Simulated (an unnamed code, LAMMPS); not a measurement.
# Water on KCl(100) at 300 K (164 atoms): cost and accuracy of settings, part 2 of 3

One fixed geometry of water on KCl(100) at 300 K (164 atoms) is solved on a ladder of settings. A setting counts as converged where the r.m.s. difference of forces stays under 1 % of the r.m.s. force.

unnamed code; Kohn-Sham DFT, PBE+D4, PAW (set soft_2), plane waves.

The cell: 16 K, 16 Cl, 44 O and 88 H. The network of contacts between molecules at the start is that of the classical potential that made the cell. The Brillouin zone is sampled at Γ only, in a cell whose shortest periodic width is 13 Å.

So far. Step 4 (Support functions medium): Forces differ from the reference by 11 meV/Å r.m.s., 2.4 % of their size, over a tolerance of 1 %; the energy by -4.7 meV/atom and the pressure by -0.045 GPa. It took 2.7 min and 25 cycles; the reference's time can't be set against it, since the two runs asked for unlike analyses.

### 5. Cutoff 250 eV

The basis is cut, and this run measures the price in accuracy. It goes from 420 to 250 eV.

This step: Kohn-Sham DFT, PBE+D4, PAW (set soft_2), plane waves (unnamed code).

Input file input.yaml:

```yaml
crystal:
  lattice:
    - [12.58, 0.0, 0.0]
    - [0.0, 12.58, 0.0]
    - [0.0, 0.0, 14.08718]
  atoms:
    [... the 164 atom lines of step 3 ...]
kpoints:
  mp_grid: { grid: [1, 1, 1] }
hamiltonian:
  xc: pbe
  dispersion: d4
scf:
  occupations: { method: gaussian, width: 0.05 }
output:
  forces: true
  stress: true
  populations: true
  dos:
    method: { smearing: { sigma: 0.15 } }
    de: 0.1
    projected:
      site_lists:
        Cl: [Cl]
        H: [H]
        K: [K]
        O: [O]
        solid: [0, 1, 2, 3, 4, 5, 6, 7, 8, 9, 10, 11, 12, 13, 14, 15, 16, 17, 18, 19, 20, 21, 22, 23, 24, 25, 26, 27, 28, 29, 30, 31]
  eigenvalues: true
basis:
  ecutwfc: "250 eV"
```

Started as:

```console
$ dft run input.yaml --threads 8 --pin off --max-ram 15872MiB --backend cpu --events-out ev --progress --plain --runs-dir out
```

Numbers of over 12 decimals in the logs are rounded to 6 here.

Log:

```text
Warning: basis.ecutwfc = 250 eV is below the records' recommended 420 eV, and the density's cutoff is lower with it unless basis.ecutrho_ratio is high enough to keep the records' density cutoff: compare with a run at a higher cutoff
[...]
Crystal: 164 atoms, lattice volume = 2229.386 Å³
Basis set: ecut = 250 eV, 20017 PW (Γ), exchange–correlation on 144×144×150 points (8 copies of the dense FFT grid, shifted against one another)
Bands: 468, of which v1, the nominal top of the filled ones, is band 304 counted from 1 (303 counted from 0)
Symmetry: 1 space group operations
[...]
k-points: 1
[...]
SCF iter   1: F=—  HF=-68236.665400 eV  |F-HF|=—  |Δ(HF+E_count)|=         —  Δρ=3.41e-2  dr2=7.80e0  ethr=1.77e-3  ⟨swp⟩=5.0  Hψ=1916  notcnv=0  defer=138
[...]
SCF iter  10: F=-68234.931259 eV  HF=-68234.931259 eV  |F-HF|=1.46e-8  |Δ(HF+E_count)|=   2.19e-8  Δρ=1.36e-6  dr2=3.41e-8  ethr=1.64e-11  ⟨swp⟩=20.0  Hψ=3467  notcnv=0
SCF 1 converged in 10 iterations: F = -68234.931259 eV  dr2 = 3.41e-8
[...]
SCF converged after 10 iterations
Free energy (F): -68234.931259 eV
[...]
Internal energy: -68234.931259 eV  (E = F + TS)
E sigma→0 (E₀):  -68234.931259 eV
Fermi energy:    1.565603 eV
[...]
--- Forces (eV/Å), atoms counted from 1 ---
  atom   1  K      0.10941970     0.04317842    -0.03007307
  atom   2  Cl    -0.04406680    -0.08862196     0.02928495
  atom   3  K      0.11973560     0.04302138     0.27318849
  atom   4  Cl     0.03178382    -0.00670078    -0.15775457
  atom   5  K     -0.00298097     0.14691579     0.14358340
  atom   6  Cl    -0.08972934    -0.08933997     0.07131777
  atom   7  K     -0.06246799    -0.02443790    -0.12792896
  atom   8  Cl    -0.08999340    -0.07810393     0.02679486
  atom   9  K     -0.04329813    -0.10710776    -0.07127631
  atom  10  Cl    -0.03064103     0.06655654     0.02223728
  atom  11  K     -0.01223838     0.13261647    -0.17969359
  atom  12  Cl    -0.05629552    -0.00140394     0.28422502
  atom  13  K     -0.01122463    -0.12602962     0.02547749
  atom  14  Cl     0.03587085     0.18871362     0.05139365
[...]
atom 163  H      1.25252890    -1.18772503    -0.16190543
  atom 164  H     -0.55671839     0.71077137     0.17292223
  max |Σ_I F_I| component: 1.36e-3 eV/Å
--- Stress (GPa, compression-positive) ---
       -2.356266      -0.194365       0.024200
       -0.194365      -1.812199       0.047684
        0.024200       0.047684      -2.241659
  P = ⅓ Tr σ = -2.1367 GPa (-21.367 kbar)
--- Band table (eV) ---
[...]
--- Löwdin populations: 164 sites ---
  site symbol       q [e]
     0      K      8.2136
     1     Cl      7.6833
     2      K      8.2160
[...]
163      H      0.6074
  spilling = 0.007148 (of n_electrons = 608.000000)
```

Run time: 19 s. Hardware: 8 threads of Arm Neoverse V1, shared host; peak memory 1.7 GiB; 2.2 min of CPU time.

The program notes that the cutoff lies under the one recommended for these potentials.

Forces differ from the reference by 125 meV/Å r.m.s., 26 % of their size, far over a tolerance of 1 %; the energy by +563 meV/atom, the pressure by -0.72 GPa and the gap by -0.12 eV. The setting is coarser than the default on purpose.

### 6. Functional HSE06+D4

HSE06 mixes in a quarter of exact exchange at short range, which counters self-interaction, at a higher cost. Besides, the parameters of the dispersion term change with the functional.

This step: Kohn-Sham DFT, HSE06+D4, PAW (set soft_2), plane waves (unnamed code).

input.yaml, as its differences from that of step 5:

```diff
@@ -10,3 +10,3 @@
 hamiltonian:
-  xc: pbe
+  xc: hse06
   dispersion: d4
@@ -19,3 +19,3 @@
   dos:
-    method: { smearing: { sigma: 0.15 } }
+    method: { smearing: { sigma: 0.08 } }
     de: 0.1
@@ -29,3 +29 @@
   eigenvalues: true
-basis:
-  ecutwfc: "250 eV"
```

Log:

```text
Warning: output.stress: scf.convergence.dr2_threshold = 1e-7 eV (the SCF's general default) is looser than the 1.6e-9 eV advised for a printed stress (1e-10 eV for each atom of the cell: 164, of which 16 are counted). What an SCF threshold leaves in a stress goes as its square root, and in the free energy as the threshold itself, and one threshold admits the most on a small cell: [...]
Warning: output.stress: scf.exx.energy_threshold = 1e-6 eV is looser than the 1.6e-7 eV advised for a stress under a hybrid functional (1e-8 eV for each atom of the cell: 164, of which 16 are counted). Every SCF of the exchange loop can meet its threshold on dr2 while the loop round them stops early: [...]
[...]
Crystal: 164 atoms, lattice volume = 2229.386 Å³
Basis set: ecut = 420 eV, 43611 PW (Γ), exchange–correlation on 180×180×192 points (8 copies of the dense FFT grid, shifted against one another)
Bands: 468, of which v1, the nominal top of the filled ones, is band 304 counted from 1 (303 counted from 0)
Symmetry: 1 space group operations
[...]
k-points: 1
[...]
SCF iter   1: F=—  HF=-68326.608127 eV  |F-HF|=—  |Δ(HF+E_count)|=         —  Δρ=2.19e-3  dr2=1.58e-1  ethr=1.77e-3  ⟨swp⟩=13.0  Hψ=3297  notcnv=0  reapply=1
[...]
SCF iter   4: F=-68326.530878 eV  HF=-68326.531449 eV  |F-HF|=5.71e-4  |Δ(HF+E_count)|=   4.62e-3  Δρ=2.02e-4  dr2=6.05e-4  ethr=5.78e-7  ⟨swp⟩=5.0  Hψ=971  notcnv=0  defer=6
SCF 1 stopped early in 4 iterations: F = -68326.530878 eV  dr2 = 6.05e-4
[...]
Exchange kernel: α = 0.2500, screened, ω = 0.2079 Å⁻¹, Wigner–Seitz truncation, v(0) = 1001.3596 eV·Å³, q-mesh 1×1×1, nearest image of the exchange supercell L = 12.58 Å, pair-density grid 64×64×72, without the augmentation charges, whose exchange is taken in its separable form (sized by the pseudopotential files, [...]
Frozen-core exchange: fock
SCF iter   1: F=—  HF=-68345.772700 eV  |F-HF|=—  |Δ(HF+E_count)|=         —  Δρ=4.63e-3  dr2=3.25e-1  ethr=9.95e-7  ⟨swp⟩=19.0  Hψ=2945  notcnv=0
[...]
SCF iter   5: F=—  HF=-68345.794927 eV  |F-HF|=—  |Δ(HF+E_count)|=   1.51e-3  Δρ=1.27e-4  dr2=2.77e-4  ethr=1.50e-8  ⟨swp⟩=6.0  Hψ=1460  notcnv=0  defer=5
SCF iter   6: F=-68345.794847 eV  HF=-68345.794849 eV  |F-HF|=2.19e-6  |Δ(HF+E_count)|=   7.83e-5  Δρ=2.56e-5  dr2=1.57e-5  ethr=1.50e-8  ⟨swp⟩=4.0  Hψ=1114  notcnv=0
SCF 2 stopped early in 6 iterations: F = -68345.794847 eV  dr2 = 1.57e-5
  Residual-converged pass: ⟨swp⟩=4.0  Hψ=1076  notcnv=0  max |occ|·‖R‖ = 5.1e-6 eV (tolerance 6.7e-6 eV)  dr2=1.57e-5  dr2_onsite=2.63e-7  max |Δocc| = 0.0e0
[...]
hybrid outer 1: dexx = +1.443e-1 eV, tail = 1.66e-4 eV
[...]
Frozen-core exchange: fock
SCF iter   1: F=—  HF=-68345.793972 eV  |F-HF|=—  |Δ(HF+E_count)|=         —  Δρ=2.76e-5  dr2=7.94e-6  ethr=1.37e-7  ⟨swp⟩=20.0  Hψ=1633  notcnv=1
[...]
SCF iter   5: F=-68345.793973 eV  HF=-68345.793973 eV  |F-HF|=3.35e-10  |Δ(HF+E_count)|=   2.59e-9  Δρ=2.84e-7  dr2=2.88e-9  ethr=3.27e-12 (applied; sched 1.83e-12)  ⟨swp⟩=5.0  Hψ=872  notcnv=0  defer=1
SCF 3 converged in 5 iterations: F = -68345.793973 eV  dr2 = 2.88e-9
[...]
hybrid outer 2: dexx = +2.728e-6 eV, tail = 3.43e-8 eV, Δε = 1.17e-3 eV (about 1.71e-5 eV left of the loop's levels), ΔF = 3.51e-3 eV/Å (tail 2.48e-4)
hybrid SCF converged: 2 outer / 11 inner (+4 warm-up), last move |dexx| = 2.73e-6 eV, tail = 3.43e-8 eV
[...]
Free energy (F): -68345.793973 eV
Frozen-core exchange: fock
[...]
Internal energy: -68345.793973 eV  (E = F + TS)
E sigma→0 (E₀):  -68345.793973 eV
Fermi energy:    1.305785 eV
[...]
Σ components = -68345.793973   (vs F -68345.793973, Δ=0.00e0)
--- Forces (eV/Å), atoms counted from 1 ---
  atom   1  K      0.10413044     0.04710467    -0.02735632
  atom   2  Cl    -0.04089852    -0.09422941     0.04395316
  atom   3  K      0.12234095     0.04392894     0.24213562
  atom   4  Cl     0.03466175    -0.00946473    -0.18179805
[...]
atom 164  H     -0.59912828     1.14422345     0.10177424
  max |Σ_I F_I| component: 5.55e-4 eV/Å
--- Stress (GPa, compression-positive) ---
       -3.084885      -0.208772       0.030232
       -0.208772      -2.498445       0.087820
        0.030232       0.087820      -2.951950
  P = ⅓ Tr σ = -2.8451 GPa (-28.451 kbar)
--- Band table (eV) ---
[...]
--- Löwdin populations: 164 sites ---
  site symbol       q [e]
     0      K      8.2041
     1     Cl      7.7039
     2      K      8.2060
[...]
163      H      0.6054
  spilling = 0.007489 (of n_electrons = 608.000000)
```

It took 7 min on 8 threads; peak memory 7.9 GiB.

The program notes that the exchange threshold is loose for the stress and the SCF threshold is loose for the stress.

Forces differ from the reference by 319 meV/Å r.m.s., 67 % of their size; the pressure by -1.4 GPa and the gap by +1.4 eV. It took 7 min and 15 cycles; the reference's time can't be set against it, since the two runs asked for unlike analyses.

Read from the output:

- free energy: -68345.7940 eV
- free energy per atom: -416.7426 eV/atom
- SCF cycles: 15
- pressure: -2.845 GPa
- r.m.s. force component: 0.7234 eV/Å
- longest force: 2.098 eV/Å
- Fermi energy: 1.306 eV
- gap (highest filled to lowest empty level): 5.548 eV
- spilling of the projection: 0.007489

Length of the force by element and coordination:

```
element  coordination  atoms  mean length of the force (eV/Å)  spread   least   most
     Cl           all     16                            0.172  0.0978  0.0512  0.423
      H           all     88                             1.46   0.362   0.645   2.10
      K           all     16                              0.2  0.0666  0.0589  0.301
      K             5      2                            0.230  0.0282   0.202  0.258
      K             6     14                            0.196  0.0693  0.0589  0.301
      O           all     44                             1.08   0.327   0.415   1.96
      O             2     30                             1.10   0.354   0.415   1.96
      O             3     14                             1.03   0.253   0.620   1.43
```

Löwdin charges by element and coordination (they lack the spilled electrons, 0.028 e an atom on average):

```
element  coordination  atoms  mean charge (e)  spread   least    most
     Cl           all     16           -0.705  0.0185  -0.746  -0.670
      H           all     88            0.394  0.0109   0.365   0.421
      K           all     16            0.796  0.0022   0.794   0.801
      K             5      2            0.801  5.0e-4   0.800   0.801
      K             6     14            0.796  0.0016   0.794   0.800
      O           all     44           -0.717  0.0258  -0.769  -0.656
      O             2     30           -0.709  0.0245  -0.757  -0.656
      O             3     14           -0.736  0.0167  -0.769  -0.709
```

By region:

```
region  atoms  mean length of the force (eV/Å)
 solid     32                            0.186
liquid    132                             1.34
```

Density of states as counts of states in windows of 1 eV (from the Fermi level), total and the larger projections:

```
from (eV)  to (eV)  total   O p  solid  Cl p   H s
      -14      -13    0.2   0.0    0.2   0.0   0.0
      -13      -12    0.0   0.0    0.0   0.0   0.0
      -12      -11    6.3   4.3    0.1   0.0   1.8
      -11      -10   47.1  32.4    0.3   0.1  13.7
      -10       -9   34.5  24.1    0.2   0.1   9.8
       -9       -8    0.5   0.4    0.0   0.0   0.1
       -8       -7   22.6  17.7    0.2   0.2   2.4
       -7       -6   36.7  30.1    0.5   0.4   2.5
       -6       -5   31.7  27.8    0.6   0.4   1.1
       -5       -4   71.4  59.3   11.0  10.0   0.3
       -4       -3  103.2  25.4   76.7  75.5   0.3
       -3       -2    5.8   0.2    5.6   5.5   0.0
       -2        2    0.0   0.0    0.0   0.0   0.0
        2        3    2.0   0.1    0.5   0.0   1.0
        3        4    2.5   0.2    0.6   0.0   1.1
        4        5   12.6   0.7    3.5   0.2   5.0
```

The curve was stored every 0.10 eV, coarse against its broadening of 0.08 eV, so these counts are rough.

Between -26 and -14 eV lie 216 more states.

The stored curve holds about 576 of the 608 electrons; the rest, give or take the few that broadening carries across the Fermi level, lie in deeper levels below its range.

The levels nearest the highest filled one (over half full), pooled over k-points and spins:

```
level less the highest filled one (eV)  occupation
                                -0.397           2
                                -0.330           2
                                -0.292           2
                                -0.164           2
                                -0.124           2
                                     0           2
                                  5.55           0
                                  6.55           0
                                  6.82           0
                                  6.91           0
                                  7.02           0
                                  7.09           0
```

### 7. Cutoff 350 eV

The basis is cut, and this run measures the price in accuracy. It goes from 420 to 350 eV.

This step: Kohn-Sham DFT, PBE+D4, PAW (set soft_2), plane waves (unnamed code).

input.yaml, as its differences from that of step 6:

```diff
@@ -10,3 +10,3 @@
 hamiltonian:
-  xc: hse06
+  xc: pbe
   dispersion: d4
@@ -17,5 +17,5 @@
   stress: true
-  populations: true
+  populations: intrinsic
   dos:
-    method: { smearing: { sigma: 0.08 } }
+    method: { smearing: { sigma: 0.15 } }
     de: 0.1
@@ -29 +29,3 @@
   eigenvalues: true
+basis:
+  ecutwfc: "350 eV"
```

Log:

```text
[...]
Crystal: 164 atoms, lattice volume = 2229.386 Å³
Basis set: ecut = 350 eV, 33107 PW (Γ), exchange–correlation on 160×160×180 points (8 copies of the dense FFT grid, shifted against one another)
Bands: 468, of which v1, the nominal top of the filled ones, is band 304 counted from 1 (303 counted from 0)
Symmetry: 1 space group operations
[...]
k-points: 1
[...]
SCF iter   1: F=—  HF=-68322.267891 eV  |F-HF|=—  |Δ(HF+E_count)|=         —  Δρ=4.21e-3  dr2=1.86e-1  ethr=1.77e-3  ⟨swp⟩=6.0  Hψ=2139  notcnv=0  defer=114
[...]
SCF iter   8: F=—  HF=-68322.189682 eV  |F-HF|=—  |Δ(HF+E_count)|=   2.66e-6  Δρ=4.79e-6  dr2=3.64e-7  ethr=4.70e-10  ⟨swp⟩=2.0  Hψ=615  notcnv=0  defer=157
SCF iter   9: F=-68322.189682 eV  HF=-68322.189682 eV  |F-HF|=3.58e-8  |Δ(HF+E_count)|=   2.93e-7  Δρ=1.99e-6  dr2=6.87e-8  ethr=1.64e-11  ⟨swp⟩=19.0  Hψ=3399  notcnv=0
SCF 1 converged in 9 iterations: F = -68322.189682 eV  dr2 = 6.87e-8
[...]
SCF converged after 9 iterations
Free energy (F): -68322.189682 eV
[...]
Internal energy: -68322.189682 eV  (E = F + TS)
E sigma→0 (E₀):  -68322.189682 eV
Fermi energy:    1.604772 eV
[...]
Σ components = -68322.189682   (vs F -68322.189682, Δ=0.00e0)
--- Forces (eV/Å), atoms counted from 1 ---
  atom   1  K      0.10807602     0.04363276    -0.02159990
  atom   2  Cl    -0.04370233    -0.09255149     0.02436343
  atom   3  K      0.11662048     0.04493275     0.23775128
  atom   4  Cl     0.03278667    -0.00639522    -0.16595771
[...]
atom 164  H     -0.52389972     0.53751754     0.18144854
  max |Σ_I F_I| component: 2.55e-4 eV/Å
--- Stress (GPa, compression-positive) ---
       -1.614408      -0.126738       0.041871
       -0.126738      -1.053868       0.107115
        0.041871       0.107115      -1.469447
  P = ⅓ Tr σ = -1.3792 GPa (-13.792 kbar)
--- Band table (eV) ---
[...]
--- intrinsic populations: 164 sites ---
  site symbol       q [e]
     0      K      8.2136
     1     Cl      7.7321
     2      K      8.2154
[...]
163      H      0.6236
  spilling = 0.000000 (of n_electrons = 608.000000)
```

Elapsed: 25 s, on 8 threads; peak memory 2.4 GiB.

Forces differ from the reference by 8.8 meV/Å r.m.s., 1.8 % of their size, over a tolerance of 1 %; the energy by +31 meV/atom, the pressure by +0.037 GPa and the gap by -0.0079 eV.

### 8. Other settings

Changed here: crystal.symmetry.detect = false, scf.occupations.method = "methfessel_paxton" and scf.occupations.width = 0.2.

input.yaml, as its differences from that of step 7:

```diff
@@ -7,2 +7,3 @@
     [... the 164 atom lines of step 3 ...]
+  symmetry: { detect: false }
 kpoints:
@@ -13,3 +14,3 @@
 scf:
-  occupations: { method: gaussian, width: 0.05 }
+  occupations: { method: methfessel_paxton, width: 0.2 }
 output:
@@ -17,5 +18,5 @@
   stress: true
-  populations: intrinsic
+  populations: true
   dos:
-    method: { smearing: { sigma: 0.15 } }
+    method: { smearing: { sigma: 0.1 } }
     de: 0.1
@@ -29,3 +30 @@
   eigenvalues: true
-basis:
-  ecutwfc: "350 eV"
```

Log:

```text
[...]
Crystal: 164 atoms, lattice volume = 2229.386 Å³
Basis set: ecut = 420 eV, 43611 PW (Γ), exchange–correlation on 180×180×192 points (8 copies of the dense FFT grid, shifted against one another)
Bands: 468, of which v1, the nominal top of the filled ones, is band 304 counted from 1 (303 counted from 0)
Symmetry: 1 space group operations
k-points: 1
[...]
SCF iter   1: F=—  HF=-68327.380595 eV  |F-HF|=—  |Δ(HF+E_count)|=         —  Δρ=2.19e-3  dr2=1.56e-1  ethr=1.77e-3  ⟨swp⟩=11.0  Hψ=2888  notcnv=0  defer=1
[...]
SCF iter   9: F=-68327.283226 eV  HF=-68327.283226 eV  |F-HF|=1.65e-8  |Δ(HF+E_count)|=   9.02e-8  S|Δr|=    0.00e0  Δρ=1.48e-6  dr2=3.76e-8  ethr=1.64e-11  ⟨swp⟩=15.0  Hψ=2563  notcnv=0
SCF 1 converged in 9 iterations: F = -68327.283226 eV  dr2 = 3.76e-8
[...]
SCF converged after 9 iterations
[...]
Free energy (F): -68327.283226 eV
[...]
Internal energy: -68327.283226 eV  (E = F + TS)
E sigma→0 (E₀):  -68327.283226 eV
Fermi energy:    1.608941 eV
Step filling:    the computed levels leave a gap of 4.1190 eV = 20.6 smearing widths at the electron count; against every level under it full and every level over it empty, smearing changes F+E_penalty+E_count by +9.90e-45 meV and its σ→0 estimate by -5.18e-43 meV
[...]
--- Forces (eV/Å), atoms counted from 1 ---
  atom   1  K      0.10784004     0.04378273    -0.02200551
  atom   2  Cl    -0.04373171    -0.09199135     0.02557868
  atom   3  K      0.11669460     0.04474853     0.23834413
  atom   4  Cl     0.03300073    -0.00625808    -0.16635530
  atom   5  K     -0.00519949     0.14685186     0.12840331
  atom   6  Cl    -0.08853382    -0.09245671     0.07104833
  atom   7  K     -0.06246474    -0.02395068    -0.12142240
  atom   8  Cl    -0.08787308    -0.07677555     0.02395980
  atom   9  K     -0.04146431    -0.10562886    -0.02850709
  atom  10  Cl    -0.03405745     0.06994162     0.02399261
  atom  11  K     -0.01359888     0.13092679    -0.19151178
  atom  12  Cl    -0.05487587     0.00125715     0.28265451
  atom  13  K     -0.01081293    -0.12678395     0.02143972
  atom  14  Cl     0.03434975     0.19276149     0.04419882
[...]
atom 163  H      1.00395655    -1.10086110    -0.12793064
  atom 164  H     -0.52408742     0.54712169     0.17912639
  max |Σ_I F_I| component: 1.46e-4 eV/Å
--- Stress (GPa, compression-positive) ---
       -1.652864      -0.130147       0.040135
       -0.130147      -1.089726       0.106230
        0.040135       0.106230      -1.506061
  P = ⅓ Tr σ = -1.4162 GPa (-14.162 kbar)
--- Band table (eV) ---
[...]
--- Löwdin populations: 164 sites ---
  site symbol       q [e]
     0      K      8.2146
     1     Cl      7.6841
     2      K      8.2170
[...]
163      H      0.6174
  spilling = 0.007637 (of n_electrons = 608.000000)
```

Elapsed: 31 s, on 8 threads; peak memory 3.1 GiB.

Forces differ from the reference by 0.007 meV/Å r.m.s., 0.0014 % of their size, well within a tolerance of 1 %.

[end of part 2 of 3]

[Logs are printed without paths, hosts, clocks, repeated set-up lines and the standing remarks that a program may print on its own settings, such as how far it seeks lower states.]

[Hosts, paths, dates, database ids (printed as entryN), source tags and the programs' standing remarks are cut or masked in the printed files.]
